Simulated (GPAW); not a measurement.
# 2H-TaSTe monolayer: dipole along the normal against field, fitted and tested on a withheld row

System: 2H-TaSTe monolayer, 1 Te, 1 Ta and 1 S in the cell. Cell as run: a = 3.523, b = 3.523, c = 21.365 Å, angles 90.0, 90.0, 120.0°, 3 atoms. From the study “2H-TaSTe monolayer in an electric field”.

Method: GPAW, PAW setups; layer in a repeated cell with vacuum, relaxation of atoms and in-plane cell; induced dipole against applied field (GPAW 26.7.0). Settings shared by all rows: cutoff 400 eV. The relaxation of atoms and cell ran in a fully periodic cell without the dipole layer, so the atoms of this polar layer felt a small spurious field. The cell holds an odd number of electrons, so without spin polarisation it must come out metallic and without a moment, whatever its true state. The layer's cell and atoms come from the relaxation; spin-orbit coupling and temperature are left out.

The table, with one value held back:

```
field (V/Å)  dipole along the normal (e·Å)
       -0.2                        -0.1023
       -0.1                        -0.0690
      -0.05                        -0.0523
          0                        -0.0359
       0.05                        -0.0189
        0.1                              ?
        0.2                         0.0313
        0.3                         0.0648
```

**Question.** Fit the rows given and predict the dipole along the normal at field = 0.1 V/Å.

**Law.** In a weak field the induced dipole is proportional to the field, so the points should lie on a straight line whose intercept is the permanent dipole. In symbols, p = c0 + c1 F, with dipole along the normal in e·Å.

**Fit.** Least squares on 7 rows: the means are 0.0285714 for F and -0.0260429 for the value; the sums about the means are Sxx = 0.179286 and Sxy = 0.0599386. So c1 = Sxy/Sxx = 0.334319 and c0 = -0.0260429 − c1 × 0.0285714 = -0.035595.

```
field (V/Å)  computed       fit  computed − fit
       -0.2   -0.1023  -0.10246         0.00016
       -0.1   -0.0690  -0.06903         0.00003
      -0.05   -0.0523  -0.05231         0.00001
          0   -0.0359  -0.03560        -0.00030
       0.05   -0.0189  -0.01888        -0.00002
        0.2    0.0313   0.03127         0.00003
        0.3    0.0648   0.06470         0.00010
```

The slope, 0.334 e Å²/V, is the response of the cell; times 14.40 eV Å it is a polarisability volume α of 4.81 Å³. Over the cell's area of 10.75 Å², 4πα/A = 5.63 Å, which in a slab model is d (1 − 1/ε).

**Prediction.** At field = 0.1 V/Å the law predicts -0.00216 e·Å. The computed value is -0.0022 e·Å, within one unit of its last digit of the prediction. The row lies between fitted rows, so this is an interpolation. The miss is of the size of the rounding of the printed values.

Measured cost of this study's runs, whether or not they are used above (GPAW, whole script, PBE, TaTeS, 3 atoms, k-mesh 9×9, cutoff 400 eV): 8 runs, 24 to 90 s each, on 1 thread of Arm Neoverse V2, shared host.

[Logs are printed without paths, hosts, clocks, repeated set-up lines and the standing remarks that a program may print on its own settings, such as how far it seeks lower states.]

[Hosts, paths, dates, database ids (printed as entryN), source tags and the programs' standing remarks are cut or masked in the printed files.]
